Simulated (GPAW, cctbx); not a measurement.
# Reading charge transfer from structure factors

WO2, P4_2/mnm (no. 136), a = 5.0073 Å, b = 5.0073 Å, c = 2.6890 Å, α = 90.00°, β = 90.00°, γ = 90.00°.

```csv
atom,mult.,x,y,z
W1,2,0,0,0
O1,4,0.2786,0.2786,0
```

The structure was built from the rutile structure type, with a starting volume within about 10 % of a database entry's, and then relaxed; it need not be the stable form.

Absolute values of the static structure factors of the conventional cell from DFT (PBE, GPAW) against free spherical atoms, in electrons:

| hkl | d (Å) | free atoms | crystal |
| --- | --- | --- | --- |
| 110 | 3.541 | 134.39 | 134.32 |
| 200 | 2.504 | 103.95 | 102.97 |
| 101 | 2.369 | 119.38 | 118.93 |
| 210 | 2.239 | 7.20 | 7.50 |
| 111 | 2.141 | 19.51 | 20.35 |
| 220 | 1.770 | 128.38 | 129.05 |
| 211 | 1.721 | 114.99 | 114.94 |
| 310 | 1.583 | 107.41 | 107.44 |
| 221 | 1.479 | 1.79 | 1.81 |
| 301 | 1.418 | 111.21 | 111.20 |

**Question.** Which way does charge move, and which reflections show it best?

Project each element's phase sum on the total phase. |F| rises if density moves to atoms that scatter in phase and falls if it moves to atoms that scatter against it; the rule is for low angles, since changes of shape take over beyond. Where all elements are in phase the terms compete, and the compactness of the donor's and the acceptor's density matters too.

| hkl | W in phase | O in phase | change (e) | (%) |
| --- | --- | --- | --- | --- |
| 110 | +2.0 | +0.1 | -0.07 | -0.1 |
| 200 | +2.0 | -3.7 | -0.98 | -0.9 |
| 101 | +2.0 | -0.7 | -0.45 | -0.4 |
| 210 | 0.0 | +1.4 | +0.29 | +4.1 |
| 111 | 0.0 | +3.9 | +0.84 | +4.3 |
| 220 | +2.0 | +3.5 | +0.66 | +0.5 |
| 211 | +2.0 | +0.7 | -0.04 | 0.0 |
| 310 | +2.0 | -0.4 | +0.03 | 0.0 |

Low-angle reflections that set elements apart and change by more than 0.05 e: 110, 200, 101, 210 and 111 (211 hardly moves and tells little). The signs fit a gain of density on O and a loss on W. The best witness is 111, +4.3 %, where O enters with +3.9. The real-space density agrees: Voronoi charges W +0.41, O -0.20 e. The shortest bond, W–O, has Δρ = 0.00 e/Å³ at its midpoint, low for a shared bond; with the charge transfer this is a polar contact.

Measured cost of the runs behind these results (WO2), on shared hosts:

| program | run | level | atoms | k-mesh | cutoff | hardware | wall time |
| --- | --- | --- | --- | --- | --- | --- | --- |
| GPAW | relaxation | PBE | 6 | 5×3×3 | 900 eV | 4 MPI ranks of AMD EPYC 7B13 (Zen 3) | 2 min |
| GPAW | SCF and density | PBE | 6 | 7×4×4 | 550 eV | 4 MPI ranks of AMD EPYC 7B13 (Zen 3) | 22 s |
| cctbx | structure factors | – | – | – | – | 1 thread of AMD EPYC 7B13 (Zen 3) | 0.34 s |

Each time is that of one step. Some steps read the files of earlier runs, which need not all be listed here.

[Outputs are excerpts: Python notices, other lines and further rows are left out; steps that failed or that the build refused (PBEsol, TPSS) are not shown.]

[Logs are printed without paths, hosts, clocks, repeated set-up lines and the standing remarks that a program may print on its own settings, such as how far it seeks lower states.]
